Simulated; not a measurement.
# Offsets and T(E) for GaP/AlP, part 3 of 4

Wanted: offsets, T(E) and decay with thickness for GaP/AlP. The lead is GaP zinc blende(001) and the layer set into it AlP zinc blende(001), on a common net of side 3.896 Å (+0.0 % and +0.0 % against typed lattice constants near PBE's). Layer spacings come from each crystal relaxed along the normal on that net, and the joins take bond lengths estimated from both crystals. The first steps treat the bulk crystals alone.

PBE DFT, plane waves, PAW files (the session's first sound run).

So far, gap on the k-mesh (eV): step 3 (band edges, crystal GaP zinc blende(001)) 1.57; step 5 (the bulk crystal and its band edges, crystal AlP zinc blende(001)) 1.63.

**8. T(E) of the stack, stack GaP 14 / AlP 8, barrier thickness 11 Å**

Level of this step: PBE DFT, plane waves, PAW files; ballistic transmission by layer matching, the first crystal as both leads.

System of this step: GaP (14) / AlP (8). The cell holds 22 atoms: 11 P, 7 Ga and 4 Al. Its edges and angles: a = 3.896 Å, b = 3.896 Å, c = 30.386 Å, α = 86.3°, β = 86.3°, γ = 90.0°. Regions: 0: GaP, 14 atoms (7 P and 7 Ga); 1: AlP, 8 atoms (4 P and 4 Al). The structure's axis is c.

A thicker layer on the same net, with the same lead.

Input file input.yaml:

```yaml
crystal:
  lattice:
    - [3.896, 0.0, 0.0]
    - [0.0, 3.896, 0.0]
    - [1.948, 1.948, 30.261219412]
  atoms:
    - { symbol: P, position: [0.5, 0.0, 0.0] }
    - { symbol: Ga, position: [0.4772783519, 0.4772783519, 0.0454432962] }
    - { symbol: P, position: [-0.0454432962, 0.4545567038, 0.0908865925] }
    - { symbol: Ga, position: [-0.0681649444, -0.0681649444, 0.1363298887] }
    - { symbol: P, position: [0.4091134075, -0.0908865925, 0.1817731849] }
    - { symbol: Ga, position: [0.3863917594, 0.3863917594, 0.2272164812] }
    - { symbol: P, position: [-0.1363298887, 0.3636701113, 0.2726597774] }
    - { symbol: Ga, position: [-0.1590515368, -0.1590515368, 0.3181030737] }
    - { symbol: P, position: [0.3182268151, -0.1817731849, 0.3635463699] }
    - { symbol: Ga, position: [0.2955051669, 0.2955051669, 0.4089896661] }
    - { symbol: P, position: [-0.2272164812, 0.2727835188, 0.4544329624] }
    - { symbol: Ga, position: [-0.2499381293, -0.2499381293, 0.4998762586] }
    - { symbol: P, position: [0.2273402226, -0.2726597774, 0.5453195548] }
    - { symbol: Ga, position: [0.2046185745, 0.2046185745, 0.5907628511] }
    - { symbol: P, position: [-0.3182537635, 0.1817462365, 0.636507527] }
    - { symbol: Al, position: [-0.3409909543, -0.3409909543, 0.6819819086] }
    - { symbol: P, position: [0.1362718548, -0.3637281452, 0.7274562903] }
    - { symbol: Al, position: [0.113534664, 0.113534664, 0.772930672] }
    - { symbol: P, position: [-0.4092025268, 0.0907974732, 0.8184050537] }
    - { symbol: Al, position: [-0.4319397177, -0.4319397177, 0.8638794354] }
    - { symbol: P, position: [0.0453230915, -0.4546769085, 0.909353817] }
    - { symbol: Al, position: [0.0225859006, 0.0225859006, 0.9548281987] }
kpoints:
  mp_grid: { grid: [6, 6, 1] }
scf:
  occupations: { method: fixed }
  max_iter: 120
hamiltonian:
  xc: pbe
output:
  eigenvalues: true
  transmission:
    leads: [[6, 8]]
    kpoints: [[0.0, 0.0]]
    e_range: [-1.5, 3.6]
    de: 0.06
  write_potential: true
  write_density: true
  volumetric_format: npy
```

Command:

```console
dft run input.yaml --threads 4 --pin off --max-ram 10240MiB --backend cpu --events-out ev --progress --plain --runs-dir out
```

Numbers of over 12 decimals in the logs are rounded to 6 here.

Log:

```text
[...]
k-point 19: bands = [... 75 lower, 3.5630, 3.5781, 3.6308, 3.6310, 7.5901, 7.6566, 8.0036, 8.0471, ... 18 higher]
--- Transmission ---
  basis      : 137 plane waves across, 48 finite elements along
  points     : 1, as listed
[...]
channels       : 0.000000e0 a spin
[...]
slowest decay  : 0.0977 /Å at (0.0000, 0.0000)
  junction   : crystal 0 to crystal 0, 10.31 to 37.82 Å
    transmission   : 0.000000e0 a spin
[...]
[key lines of the parts left out:]
SCF converged after 8 iterations
Free energy (F): -36954.634561 eV
Fermi energy:    6.080191 eV
```

The job ended after 46 s (4 threads of Arm Neoverse V1, shared host; peak memory 1.5 GiB; 3 min of CPU time).

At the listed wavevectors the lead's channels close after +0.06 eV and open again at +1.68 eV (grid energies). At +1.88 eV, 0.2 eV over the upper of these grid energies, the mean transmission is 0.50, and at -0.14 eV it is 0.46. In the worse lead the potential repeats within 0.7 meV, which the program lets pass.

**9. T(E) of the stack, stack GaP 14 / AlP 12, barrier thickness 16.5 Å**

System of this step: GaP (14) / AlP (12). The cell holds 26 atoms: 13 P, 7 Ga and 6 Al. Its edges and angles: a = 3.896 Å, b = 3.896 Å, c = 35.872 Å, α = 86.9°, β = 86.9°, γ = 90.0°. Regions: 0: GaP, 14 atoms (7 P and 7 Ga); 1: AlP, 12 atoms (6 P and 6 Al). The structure's axis is c.

A thicker layer on the same net, with the same lead.

Input file input.yaml:

```yaml
crystal:
  lattice:
    - [3.896, 0.0, 0.0]
    - [0.0, 3.896, 0.0]
    - [1.948, 1.948, 35.7656603787]
  atoms:
    - { symbol: P, position: [0.5, 0.0, 0.0] }
    - { symbol: Ga, position: [0.4807752808, 0.4807752808, 0.0384494385] }
    - { symbol: P, position: [-0.0384494385, 0.4615505615, 0.0768988769] }
    - { symbol: Ga, position: [-0.0576741577, -0.0576741577, 0.1153483154] }
    - { symbol: P, position: [0.4231011231, -0.0768988769, 0.1537977539] }
    - { symbol: Ga, position: [0.4038764038, 0.4038764038, 0.1922471924] }
    - { symbol: P, position: [-0.1153483154, 0.3846516846, 0.2306966308] }
    - { symbol: Ga, position: [-0.1345730347, -0.1345730347, 0.2691460693] }
    - { symbol: P, position: [0.3462022461, -0.1537977539, 0.3075955078] }
    - { symbol: Ga, position: [0.3269775269, 0.3269775269, 0.3460449463] }
    - { symbol: P, position: [-0.1922471924, 0.3077528076, 0.3844943847] }
    - { symbol: Ga, position: [-0.2114719116, -0.2114719116, 0.4229438232] }
    - { symbol: P, position: [0.2693033692, -0.2306966308, 0.4613932617] }
    - { symbol: Ga, position: [0.2500786499, 0.2500786499, 0.4998427002] }
    - { symbol: P, position: [-0.2692735675, 0.2307264325, 0.5385471351] }
    - { symbol: Al, position: [-0.2885114374, -0.2885114374, 0.5770228748] }
    - { symbol: P, position: [0.1922506927, -0.3077493073, 0.6154986146] }
    - { symbol: Al, position: [0.1730128228, 0.1730128228, 0.6539743544] }
    - { symbol: P, position: [-0.3462250471, 0.1537749529, 0.6924500942] }
    - { symbol: Al, position: [-0.365462917, -0.365462917, 0.7309258339] }
    - { symbol: P, position: [0.1152992131, -0.3847007869, 0.7694015737] }
    - { symbol: Al, position: [0.0960613432, 0.0960613432, 0.8078773135] }
    - { symbol: P, position: [-0.4231765266, 0.0768234734, 0.8463530533] }
    - { symbol: Al, position: [-0.4424143965, -0.4424143965, 0.8848287931] }
    - { symbol: P, position: [0.0383477336, -0.4616522664, 0.9233045328] }
    - { symbol: Al, position: [0.0191098637, 0.0191098637, 0.9617802726] }
kpoints:
  mp_grid: { grid: [6, 6, 1] }
scf:
  occupations: { method: fixed }
  max_iter: 120
hamiltonian:
  xc: pbe
output:
  eigenvalues: true
  dos: { projected: true, e_range: [-5, 7], de: 0.05 }
  transmission:
    leads: [[6, 8]]
    kpoints: [[0.0, 0.0]]
    e_range: [-1.5, 3.6]
    de: 0.06
  write_potential: true
  write_density: true
  volumetric_format: npy
checkpoint:
  write: b12.run
  compress: false
  write_wavefunctions: false
```

Log:

```text
[...]
Crystal: 26 atoms, lattice volume = 542.880 Å³
Basis set: ecut = 420 eV, 10723 PW (Γ)
Bands: 113, of which v1, the nominal top of the filled ones, is band 87 counted from 1 (86 counted from 0)
Symmetry: 1 space group operations
k-points: 20 of 36 (time reversal used)
[...]
k-point 19: bands = [... 83 lower, 3.4504, 3.4617, 3.4967, 3.4967, 7.3685, 7.4055, 7.7434, 7.9021, ... 22 higher]
--- Transmission ---
  basis      : 137 plane waves across, 55 finite elements along
  points     : 1, as listed
[...]
channels       : 0.000000e0 a spin
[...]
slowest decay  : 0.0953 /Å at (0.0000, 0.0000)
  junction   : crystal 0 to crystal 0, 10.31 to 43.33 Å
    transmission   : 0.000000e0 a spin
[...]
[key lines of the parts left out:]
SCF converged after 8 iterations
Free energy (F): -39543.518311 eV
Fermi energy:    5.933917 eV
```

Run time: 68 s. Hardware: 4 threads; peak memory 1.9 GiB.

One spin. Transmission, mean over the listed wavevectors against energy, zero at the highest filled level on the SCF mesh:

| energy (eV) | transmission, mean over the listed wavevectors |
| --- | --- |
| -1.50 | 2.80 |
| -1.38 | 2.75 |
| -1.20 | 2.87 |
| -1.08 | 2.96 |
| -0.96 | 2.89 |
| -0.84 | 2.69 |
| -0.66 | 2.59 |
| -0.54 | 2.26 |
| -0.42 | 0.909 |
| -0.24 | 0.234 |
| -0.12 | 0.118 |
| 0.00 | 0.0535 |
| 0.18 | 0 |
| 0.30 | 0 |
| 0.42 | 0 |
| 0.54 | 0 |
| 0.72 | 0 |
| 0.84 | 0 |
| 0.96 | 0 |
| 1.14 | 0 |
| 1.26 | 0 |
| 1.38 | 0 |
| 1.56 | 0 |
| 1.68 | 0 |
| 1.80 | 0.582 |
| 1.92 | 0.694 |
| 2.10 | 1.09 |
| 2.22 | 1.63 |
| 2.34 | 1.94 |
| 2.40 | 1.94 |
| 2.52 | 1.90 |
| 2.64 | 1.85 |
| 2.76 | 1.79 |
| 2.94 | 1.58 |
| 3.06 | 0.998 |
| 3.18 | 1.000 |
| 3.30 | 0.998 |
| 3.48 | 1.000 |
| 3.60 | 2.52 |

At the listed wavevectors the lead's channels close after +0.06 eV and open again at +1.74 eV (grid energies). At +1.94 eV, 0.2 eV over the upper of these grid energies, the mean transmission is 0.78, and at -0.14 eV it is 0.13. In the worse lead the potential repeats within 0.7 meV, which the program lets pass.

**10. Comparing the runs**

Times are for 4 threads of Arm Neoverse V1, shared host. The runs compared:

| no. | barrier thickness (Å) | potential step in the lower lead (meV) | time | memory (GiB) |
| --- | --- | --- | --- | --- |
| 1 | 2.74 | 0.4 | 22 s | 0.97 |
| 2 | 8.25 | 0.6 | 33 s | 1.3 |
| 3 | 11 | 0.7 | 46 s | 1.5 |
| 4 | 16.5 | 0.7 | 68 s | 1.9 |

The runs together. Transmission, mean over the listed wavevectors against energy, zero at the highest filled level on the SCF mesh:

| energy (eV) | 2.74 | 8.25 | 11 | 16.5 |
| --- | --- | --- | --- | --- |
| -1.380 | 2.82 | 2.84 | 2.90 | 2.75 |
| -1.200 | 2.81 | 2.83 | 2.81 | 2.87 |
| -1.080 | 2.80 | 2.80 | 2.78 | 2.96 |
| -1.020 | 2.80 | 2.77 | 2.78 | 2.95 |
| -0.780 | 2.78 | 2.47 | 2.67 | 2.61 |
| -0.600 | 2.74 | 2.06 | 2.10 | 2.58 |
| -0.420 | 2.69 | 1.58 | 1.23 | 0.909 |
| -0.180 | 2.49 | 0.942 | 0.528 | 0.165 |
| 0.000 | 1.71 | 0.452 | 0.223 | 0.0535 |
| 0.180 | 0 | 0 | 0 | 0 |
| 0.420 | 0 | 0 | 0 | 0 |
| 0.600 | 0 | 0 | 0 | 0 |
| 0.780 | 0 | 0 | 0 | 0 |
| 1.020 | 0 | 0 | 0 | 0 |
| 1.200 | 0 | 0 | 0 | 0 |
| 1.380 | 0 | 0 | 0 | 0 |
| 1.620 | 0 | 0 | 0 | 0 |
| 1.800 | 1.38 | 1.32 | 0.360 | 0.582 |
| 1.980 | 2.09 | 1.58 | 1.05 | 0.948 |
| 2.220 | 2.30 | 1.89 | 1.63 | 1.63 |
| 2.400 | 2.36 | 2.03 | 1.93 | 1.94 |
| 2.520 | 2.38 | 2.05 | 1.99 | 1.90 |
| 2.580 | 2.38 | 2.04 | 1.99 | 1.87 |
| 2.820 | 2.23 | 1.75 | 1.78 | 1.76 |
| 3.000 | 0.869 | 0.683 | 0.902 | 0.857 |
| 3.180 | 0.971 | 0.698 | 0.705 | 1.000 |
| 3.420 | 0.997 | 1.000 | 0.999 | 1.000 |
| 3.600 | 2.80 | 2.49 | 2.54 | 2.52 |

**11. Aligning the bands**

This step: Band offsets by the line-up of averaged potentials, PBE DFT, plane waves, PAW files.

The middles of both crystals in the thickest stack are taken as bulk-like. The averaged potential there ties each bulk run's band edges to one scale.

Input file align.yaml:

```yaml
offset:
  left: { bulk: { run: GaP.run }, window: [6.193, 11.694], period: 2.7503 }
  right: { bulk: { run: AlP.run }, window: [24.075, 29.576], period: 2.7522 }
  interface: { run: b12.run, axis: 3 }
```

Command:

```console
dft align-bands align.yaml -- --threads 4 --pin off
```

Log:

```text
valence offset -0.486 eV, conduction offset -0.430 eV (right less left)
  left: levels by pbe on the potential of pbe; from 6.19 to 11.69 Å its average varies by 0.0006 eV and climbs by +0.0004; the bulk's density to 0.00 %
  right: levels by pbe on the potential of pbe; from 24.07 to 29.58 Å its average varies by 0.0004 eV and climbs by -0.0003; the bulk's density to 0.00 %
  line-up +0.2105 eV
```

Elapsed: 0.08 s, on 4 threads.

Numbers from this step:

```
valence-band offset                            : -0.4861 eV
conduction-band offset                         : -0.4302 eV
line-up of the mean potentials                 : 0.2105 eV
climb of the potential across the left window  : 4.41e-4 eV
climb of the potential across the right window : -3.06e-4 eV
```

The valence offset is -0.49 eV. Inside the windows the averaged potential varies by 6.0e-4 eV at most, within the program's limit of 0.03 eV. By hand: the valence edge lies +3.365 eV from the mean potential in the first crystal and +2.669 eV in the second, and the means differ by +0.210 eV across the join, so the offset is (+2.669) − (+3.365) + (+0.210) = -0.486 eV.

**12. The alignment as a diagram**

This step: Band alignment, PBE DFT, plane waves, PAW files.

No new run: the edges on one scale.

The band alignment (eV, zero at the valence edge of the left side):

|  | conduction bottom | valence top |
| --- | --- | --- |
| GaP (PBE) | 1.57 | 0.00 |
| AlP (PBE) | 1.14 | -0.49 |

**13. Relaxing the interfaces**

This step: PBE DFT, plane waves, PAW files.

The stack is relaxed at a fixed cell, since the spacings at the joins were only estimated. The total length stays as laid. The atoms in the middle of the lead are held.

input.yaml, as its differences from that of step 9:

```diff
@@ -39,16 +39,7 @@
   xc: pbe
+relax:
+  f_tol: 0.03
+  max_steps: 40
+  constraints: [{ sites: [2, 3, 4, 5, 6, 7, 8, 9, 10, 11] }]
 output:
-  eigenvalues: true
-  dos: { projected: true, e_range: [-5, 7], de: 0.05 }
-  transmission:
-    leads: [[6, 8]]
-    kpoints: [[0.0, 0.0]]
-    e_range: [-1.5, 3.6]
-    de: 0.06
-  write_potential: true
-  write_density: true
-  volumetric_format: npy
-checkpoint:
-  write: b12.run
-  compress: false
-  write_wavefunctions: false
+  forces: true
```

Command:

```console
dft run input.yaml --threads 4 --pin off --max-ram 10240MiB --backend cpu --events-out ev --progress --plain --runs-dir out
```

Log:

```text
[...]
Crystal: 26 atoms, lattice volume = 542.880 Å³
Basis set: ecut = 420 eV, 10723 PW (Γ), exchange–correlation on 54×54×480 points (8 copies of the dense FFT grid, shifted against one another)
Bands: 113, of which v1, the nominal top of the filled ones, is band 87 counted from 1 (86 counted from 0)
Symmetry: 1 space group operations
k-points: 20 of 36 (time reversal used)
[...]
SCF iter   1: F=—  HF=-39543.523581 eV  |F-HF|=—  |Δ(HF+E_count)|=         —  Δρ=1.36e-3  dr2=1.92e-2  ethr=1.77e-3  ⟨swp⟩=6.5  Hψ=7742  notcnv=0  defer=460
[...]
SCF iter   6: F=-39543.518265 eV  HF=-39543.518266 eV  |F-HF|=2.38e-7  |Δ(HF+E_count)|=   5.11e-6  Δρ=1.73e-5  dr2=2.20e-6  ethr=1.10e-8  ⟨swp⟩=4.5  Hψ=6392  notcnv=0
SCF 1 converged in 6 iterations: F = -39543.518265 eV  dr2 = 2.20e-6
[...]
relax step   1: F+E_penalty+E_count = -39543.51826532 eV  Δ(F+E_penalty+E_count) = +0.000e0 eV  max|allowed force component| = 4.367e-2 eV/Å  Δτ_max = 0.0000 Å  (6 SCF iters, dr2 threshold 2.25e-5 eV, accepted)
[...]
SCF iter   6: F=-39543.518649 eV  HF=-39543.518649 eV  |F-HF|=1.58e-8  |Δ(HF+E_count)|=   2.08e-8  Δρ=1.35e-6  dr2=3.57e-8  ethr=5.75e-11  ⟨swp⟩=3.2  Hψ=7483  notcnv=0
SCF 2 converged in 6 iterations: F = -39543.518649 eV  dr2 = 3.57e-8
relax step   2: F+E_penalty+E_count = -39543.51864880 eV  Δ(F+E_penalty+E_count) = -3.835e-4 eV  max|allowed force component| = 4.239e-3 eV/Å  Δτ_max = 0.0087 Å  (6 SCF iters, accepted)
SCF converged after 6 iterations
Free energy (F): -39543.518649 eV
[...]
Internal energy: -39543.518649 eV  (E = F + TS)
E sigma→0 (E₀):  -39543.518649 eV
Fermi energy:    5.932417 eV
[...]
--- Forces (eV/Å), atoms counted from 1 ---
  atom   1  P     -0.00000450     0.00000415    -0.00423894
  atom   2  Ga    -0.00000027    -0.00000252     0.00353962
  atom   3  P      0.00000740     0.00001397     0.00351314
  atom   4  Ga    -0.00000176    -0.00000325    -0.00191864
  atom   5  P      0.00000559    -0.00000327    -0.00077183
  atom   6  Ga    -0.00000096     0.00000334     0.00027197
  atom   7  P      0.00000098    -0.00000113    -0.00010561
  atom   8  Ga    -0.00000250     0.00000173    -0.00000557
  atom   9  P      0.00000170    -0.00000162     0.00013038
  atom  10  Ga    -0.00000283     0.00000081    -0.00030868
  atom  11  P      0.00000312    -0.00000592     0.00098614
  atom  12  Ga    -0.00000275    -0.00000141     0.00382590
  atom  13  P     -0.00000519     0.00000219    -0.00212870
  atom  14  Ga     0.00000145    -0.00000073    -0.00193214
  atom  15  P     -0.00000382     0.00000323     0.00315181
  atom  16  Al     0.00000983    -0.00000712    -0.00134237
  atom  17  P     -0.00000853     0.00001209     0.00033599
  atom  18  Al     0.00001043    -0.00000882    -0.00067962
  atom  19  P     -0.00001047     0.00000804    -0.00061085
  atom  20  Al     0.00000804    -0.00000852    -0.00097224
  atom  21  P     -0.00000814     0.00000752    -0.00073906
  atom  22  Al     0.00001055    -0.00000765    -0.00080534
  atom  23  P     -0.00000974     0.00000886    -0.00072600
  atom  24  Al     0.00001112    -0.00000949    -0.00160756
  atom  25  P     -0.00001383     0.00001035     0.00068697
  atom  26  Al     0.00001015    -0.00001059     0.00241190
  max |Σ_I F_I| component: 3.93e-5 eV/Å
--- Relaxed structure (2 steps of the walk, 2 accepted, 0 SCFs on fresh bases) ---
  F+E_penalty+E_count = -39543.51864880 eV   max|allowed force component| = 4.239e-3 eV/Å
  atoms:
    - { symbol: P, position: [0.500084, 8.396317984472048e-5, -0.000164705] }
    - { symbol: Ga, position: [0.480778, 0.480779, 0.038445] }
    - { symbol: P, position: [-0.038449, 0.461551, 0.0768988769] }
    - { symbol: Ga, position: [-0.057674, -0.057674, 0.115348] }
    - { symbol: P, position: [0.423101, -0.076899, 0.153798] }
    - { symbol: Ga, position: [0.403876, 0.403876, 0.192247] }
    - { symbol: P, position: [-0.115348, 0.3846516846, 0.230697] }
    - { symbol: Ga, position: [-0.134573, -0.134573, 0.2691460693] }
    - { symbol: P, position: [0.346202, -0.153798, 0.307596] }
    - { symbol: Ga, position: [0.32697752685, 0.32697752685, 0.346045] }
    - { symbol: P, position: [-0.192247, 0.307753, 0.384494] }
    - { symbol: Ga, position: [-0.211472, -0.211472, 0.422944] }
    - { symbol: P, position: [0.269300, -0.230701, 0.461400] }
    - { symbol: Ga, position: [0.250066, 0.250067, 0.499865] }
    - { symbol: P, position: [-0.269248, 0.230752, 0.538492] }
    - { symbol: Al, position: [-0.288403, -0.288403, 0.576802] }
    - { symbol: P, position: [0.192363, -0.307635, 0.615269] }
    - { symbol: Al, position: [0.173122, 0.173122, 0.653755] }
    - { symbol: P, position: [-0.346121, 0.153880, 0.692241] }
    - { symbol: Al, position: [-0.365361, -0.365360, 0.730722] }
    - { symbol: P, position: [0.115400, -0.384599, 0.769200] }
    - { symbol: Al, position: [0.096163, 0.096163, 0.807676] }
    - { symbol: P, position: [-0.423074, 0.076928, 0.846149] }
    - { symbol: Al, position: [-0.442310, -0.442310, 0.884622] }
    - { symbol: P, position: [0.038457, -0.461541, 0.923087] }
    - { symbol: Al, position: [0.019233, 0.019233, 0.961537] }
```

The job ended after 56 s (4 threads; peak memory 1.8 GiB; 3.7 min of CPU time).

Relaxation path:

| step | energy less that of the first step (eV) | largest force component (eV/Å) |
| --- | --- | --- |
| 1 | 0.0000 | 0.0437 |
| 2 | -0.0004 | 0.0042 |

Final coordinates:

```cif
data_structure
_symmetry_space_group_name_H-M 'P 1'
_symmetry_Int_Tables_number 1
_cell_length_a 3.8960
_cell_length_b 3.8960
_cell_length_c 35.8716
_cell_angle_alpha 86.887
_cell_angle_beta 86.887
_cell_angle_gamma 90.000
_cell_volume 542.88
loop_
_atom_site_label
_atom_site_type_symbol
_atom_site_fract_x
_atom_site_fract_y
_atom_site_fract_z
_atom_site_occupancy
P1 P 0.50008 0.00008 0.99984 1
Ga2 Ga 0.48078 0.48078 0.03845 1
P3 P 0.96155 0.46155 0.07690 1
Ga4 Ga 0.94233 0.94233 0.11535 1
P5 P 0.42310 0.92310 0.15380 1
Ga6 Ga 0.40388 0.40388 0.19225 1
P7 P 0.88465 0.38465 0.23070 1
Ga8 Ga 0.86543 0.86543 0.26915 1
P9 P 0.34620 0.84620 0.30760 1
Ga10 Ga 0.32698 0.32698 0.34604 1
P11 P 0.80775 0.30775 0.38449 1
Ga12 Ga 0.78853 0.78853 0.42294 1
P13 P 0.26930 0.76930 0.46140 1
Ga14 Ga 0.25007 0.25007 0.49987 1
P15 P 0.73075 0.23075 0.53849 1
Al16 Al 0.71160 0.71160 0.57680 1
P17 P 0.19236 0.69237 0.61527 1
Al18 Al 0.17312 0.17312 0.65375 1
P19 P 0.65388 0.15388 0.69224 1
Al20 Al 0.63464 0.63464 0.73072 1
P21 P 0.11540 0.61540 0.76920 1
Al22 Al 0.09616 0.09616 0.80768 1
P23 P 0.57693 0.07693 0.84615 1
Al24 Al 0.55769 0.55769 0.88462 1
P25 P 0.03846 0.53846 0.92309 1
Al26 Al 0.01923 0.01923 0.96154 1
```

Numbers from this step:

- free energy: -39543.5186 eV
- Fermi energy: 5.932 eV

The largest force component on a free atom ends at 0.0042 eV/Å.

(Continued in part 4 of 4.)

[Logs are printed without paths, hosts, clocks, repeated set-up lines and the standing remarks that a program may print on its own settings, such as how far it seeks lower states.]

[Hosts, paths, dates, database ids (printed as entryN), source tags and the programs' standing remarks are cut or masked in the printed files.]
